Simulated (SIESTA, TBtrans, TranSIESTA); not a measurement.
**Green-function transport: 5 atomic layers of ZnSe(001), Se-terminated, between Ag(100) leads**

Which level of theory is enough for the transmission of 5 atomic layers of ZnSe(001), Se-terminated, between Ag(100) leads? The current runs along the third cell vector; the first and last atoms are layers of the leads.

Program: SIESTA 5.4.2, TranSIESTA 5.4.2 and TBtrans 5.4.2. Level of theory: PBE, numerical atomic orbitals (DZP), PseudoDojo norm-conserving files converted to PSML; other levels are named step by step, in the first sound run; inputs show where later runs differ. Results are calculated unless marked as measured.

## 1. The structure

The cell holds 31 atoms: 26 Ag, 3 Se and 2 Zn. Its edges and angles: a = 4.150 Å, b = 4.150 Å, c = 34.072 Å, α = 90.0°, β = 90.0°, γ = 90.0°. Regions: left electrode layer, 8 atoms (8 Ag); scattering region, 15 atoms (10 Ag, 3 Se and 2 Zn); right electrode layer, 8 atoms (8 Ag). The structure's axis is c.

As a file:

```xyz
31
Lattice="4.1500 0.0000 0.0000 0.0000 4.1500 0.0000 0.0000 0.0000 34.0720" Properties=species:S:1:pos:R:3 pbc="T T T"
Ag    0.0000    0.0000    1.0375
Ag    2.0750    2.0750    1.0375
Ag    2.0750    0.0000    3.1125
Ag    0.0000    2.0750    3.1125
Ag    0.0000    0.0000    5.1875
Ag    2.0750    2.0750    5.1875
Ag    2.0750    0.0000    7.2625
Ag    0.0000    2.0750    7.2625
Ag    0.0000    0.0000    9.3375
Ag    2.0750    2.0750    9.3375
Ag    2.0750    0.0000   11.4125
Ag    0.0000    2.0750   11.4125
Se    0.0000    0.0000   13.1866
Zn    2.0750    0.0000   14.5925
Se    2.0750    2.0750   15.9985
Zn    0.0000    2.0750   17.4045
Se    0.0000    0.0000   18.8105
Ag    2.0750    0.0000   20.5845
Ag    0.0000    2.0750   20.5845
Ag    0.0000    0.0000   22.6595
Ag    2.0750    2.0750   22.6595
Ag    2.0750    0.0000   24.7345
Ag    0.0000    2.0750   24.7345
Ag    0.0000    0.0000   26.8095
Ag    2.0750    2.0750   26.8095
Ag    2.0750    0.0000   28.8845
Ag    0.0000    2.0750   28.8845
Ag    0.0000    0.0000   30.9595
Ag    2.0750    2.0750   30.9595
Ag    2.0750    0.0000   33.0345
Ag    0.0000    2.0750   33.0345
```

## 2. Bulk run of the lead

The half-infinite leads enter through self-energies, which come from the Hamiltonian of one bulk principal layer. This run also gives the lead's Fermi level, to which the junction is matched.

ELEC.fdf

```
SystemLabel ELEC
NumberOfAtoms 8
NumberOfSpecies 3
%block ChemicalSpeciesLabel
  1 47 Ag
  2 34 Se
  3 30 Zn
%endblock ChemicalSpeciesLabel
LatticeConstant 1.0 Ang
%block LatticeVectors
  4.150000 0.000000 0.000000
  0.000000 4.150000 0.000000
  0.000000 0.000000 8.300000
%endblock LatticeVectors
AtomicCoordinatesFormat Ang
%block AtomicCoordinatesAndAtomicSpecies
  0.000000 0.000000 1.037500 1
  2.075000 2.075000 1.037500 1
  2.075000 0.000000 3.112500 1
  0.000000 2.075000 3.112500 1
  0.000000 0.000000 5.187500 1
  2.075000 2.075000 5.187500 1
  2.075000 0.000000 7.262500 1
  0.000000 2.075000 7.262500 1
%endblock AtomicCoordinatesAndAtomicSpecies
XC.Functional GGA
XC.Authors PBE
PAO.BasisSize DZP
PAO.EnergyShift 0.01 Ry
PAO.SplitNorm 0.15
Mesh.Cutoff 300 Ry
ElectronicTemperature 300 K
Spin non-polarized
MaxSCFIterations 200
SCF.MustConverge true
SCF.DM.Tolerance 0.0001
SCF.H.Tolerance 0.001 eV
SCF.Mixer.Method Pulay
SCF.Mixer.Weight 0.05
SCF.Mixer.History 10
WriteMullikenPop 1
%block kgrid.MonkhorstPack
  6 0 0 0.0
  0 6 0 0.0
  0 0 12 0.0
%endblock kgrid.MonkhorstPack
Diag.ParallelOverK true
TS.HS.Save true
TS.DE.Save true
```

Started as:

```sh
$ OMP_NUM_THREADS=1 mpirun -n 4 siesta ELEC.fdf > dzp.lead.out
```

What it wrote:

```text
[set-up: chosen lines alone; mixer, timer, moment and ruler lines and repeats of a warning are left out throughout]
                           *  WELCOME TO SIESTA  *
reinit: Reading from file ELEC.fdf
reinit: System Label: ELEC
Semicore shell(s) with  8 electrons included in the valence for Ag
Semicore shell(s) with 10 electrons included in the valence for Se
Semicore shell(s) with  8 electrons included in the valence for Zn
%block PAO.Basis                 # Define Basis set
# WARNING: This information might be incomplete!
Ag                    5                    # Species label, number of l-shells
 n=4   0   1                         # n, l, Nzeta
   2.481
   1.000
 n=5   0   2                         # n, l, Nzeta
   6.899      5.057
   1.000      1.000
 n=4   1   1                         # n, l, Nzeta
   2.799
   1.000
 n=5   1   1                         # n, l, Nzeta
   6.899
   1.000
 n=4   2   2                         # n, l, Nzeta
   4.369      2.859
   1.000      1.000
Se                    4                    # Species label, number of l-shells
 n=4   0   2                         # n, l, Nzeta
   4.566      3.195
   1.000      1.000
 n=4   1   2                         # n, l, Nzeta
   5.831      4.139
   1.000      1.000
 n=3   2   1                         # n, l, Nzeta
   2.360
   1.000
 n=4   2   1                         # n, l, Nzeta
   5.831
   1.000
Zn                    5                    # Species label, number of l-shells
 n=3   0   1                         # n, l, Nzeta
   2.063
   1.000
 n=4   0   2                         # n, l, Nzeta
   5.524      3.917
   1.000      1.000
 n=3   1   1                         # n, l, Nzeta
   2.281
   1.000
 n=4   1   1                         # n, l, Nzeta
   5.524
   1.000
 n=3   2   2                         # n, l, Nzeta
   3.525      2.132
   1.000      1.000
%endblock PAO.Basis
siesta: System type = bulk
initatomlists: Number of atoms, orbitals, and projectors:      8   152   144
redata: Spin configuration                          = none
redata: Mesh Cutoff                                 =   300.0000 Ry
redata: Max. number of SCF Iter                     =      200
Total number of electrons:   152.000000
siesta: k-grid: Number of k-points = 240
Attempting to read DM from file... Failed...
InitMesh: MESH = 48 x 48 x 90 = 207360
InitMesh: Mesh cutoff (required, used) =   300.000   324.961 Ry
[...]
iscf     Eharris(eV)        E_KS(eV)     FreeEng(eV)     dDmax    Ef(eV) dHmax(eV)
   scf:    1   -33626.765966   -33702.367965   -33702.377704  1.337438 -0.231572 13.179161
   scf:    2   -33720.193649   -33711.501987   -33711.512047  0.179377 -0.526206 11.363731
   scf:    3   -33748.043763   -33737.054961   -33737.061455  0.850529 -1.933627  0.555335
   scf:    4   -33736.408120   -33736.864621   -33736.870431  0.087527 -2.103785  1.002022
   scf:    5   -33737.217442   -33737.090571   -33737.097038  0.108393 -2.141066  0.178286
   scf:    6   -33737.091818   -33737.094392   -33737.100808  0.011917 -2.100508  0.074583
   scf:    7   -33737.095800   -33737.095522   -33737.101974  0.007305 -2.106330  0.007785
mix: Pulay -- inversion failed, > SVD [rank/size] 3 / 6
   scf:    8   -33737.095524   -33737.095523   -33737.101975  0.000057 -2.106058  0.007202
   scf:    9   -33737.095532   -33737.095528   -33737.101979  0.000145 -2.106015  0.005878
   scf:   10   -33737.095534   -33737.095531   -33737.101982  0.000119 -2.105980  0.004802
   scf:   11   -33737.095535   -33737.095533   -33737.101983  0.000097 -2.105953  0.003923
   scf:   12   -33737.095536   -33737.095535   -33737.101985  0.000100 -2.105977  0.003268
   scf:   13   -33737.095541   -33737.095539   -33737.101987  0.000335 -2.105829  0.000022
   scf:   14   -33737.095539   -33737.095539   -33737.101987  0.000000 -2.105829  0.000021
SCF Convergence by DM+H criterion
max |DM_out - DM_in|         :     0.0000002941
max |H_out - H_in|      (eV) :     0.0000211428
SCF cycle converged after 14 iterations
[...]
siesta: E_KS(eV) =           -33737.0955
[...]
Max    0.000479    constrained
[...]
siesta: Final energy (eV):
siesta:  Band Struct. =   -4818.943454
siesta:       Kinetic =   11528.622797
siesta:       Hartree =    7948.866836
siesta:         Edftu =       0.000000
siesta:       Eso     =       0.000000
siesta:    Ext. field =       0.000000
siesta:         Exch. =   -4763.548441
siesta:         Corr. =    -275.729129
siesta:     Bulk bias =       0.000000
siesta:   Exch.-corr. =   -5039.277570
siesta:  Ion-electron =  -28027.602796
siesta:       Ion-ion =  -20147.704805
siesta:       Ekinion =       0.000000
siesta: D3 dispersion =       0.000000
siesta:         Total =  -33737.095539
siesta:         Fermi =      -2.105829
[...]
WARNING: BASIS_ENTHALPY and BASIS_HARRIS_ENTHALPY files are deprecated. They will be removed in future releases.
[...]
Mulliken Atomic Populations:
Atom #   charge [q] valence [e]  Species
     1    -0.000000   19.000000  Ag
     2     0.000000   19.000000  Ag
     3    -0.000000   19.000000  Ag
     4     0.000000   19.000000  Ag
     5    -0.000000   19.000000  Ag
     6     0.000000   19.000000  Ag
     7    -0.000000   19.000000  Ag
     8     0.000000   19.000000  Ag
--------------------
 Total     0.000000
[...]
Job completed
Job completed
```

Wall time 28 s (4 MPI ranks of Arm Neoverse V1, shared host); peak memory 0.83 GiB.

This step gave:

```yaml
free_energy: -33737.1020 eV
fermi_energy: -2.106 eV
orbitals: 152
largest_coupling_past_the_next_principal_layer: 0 eV
```

SIESTA lists orbital radii in bohr. The longest on the lead's atoms, 6.90 bohr, is 3.65 Å, so two such orbitals overlap up to 7.30 Å; the nearest atoms of layers two apart are 10.58 Å apart. The projectors of the pseudopotentials let the Hamiltonian reach a little farther than the overlap.

A principal layer may touch only the next one. The stored Hamiltonian has no element past the next layer.

[end of part 1 of 6]

[Logs are printed without paths, hosts, clocks, repeated set-up lines and the standing remarks that a program may print on its own settings, such as how far it seeks lower states.]

[Hosts, paths, dates, database ids (printed as entryN), source tags and the programs' standing remarks are cut or masked in the printed files.]

[The hand estimate by Mott's formula is printed only where it lies within 25 % of the full integral.]
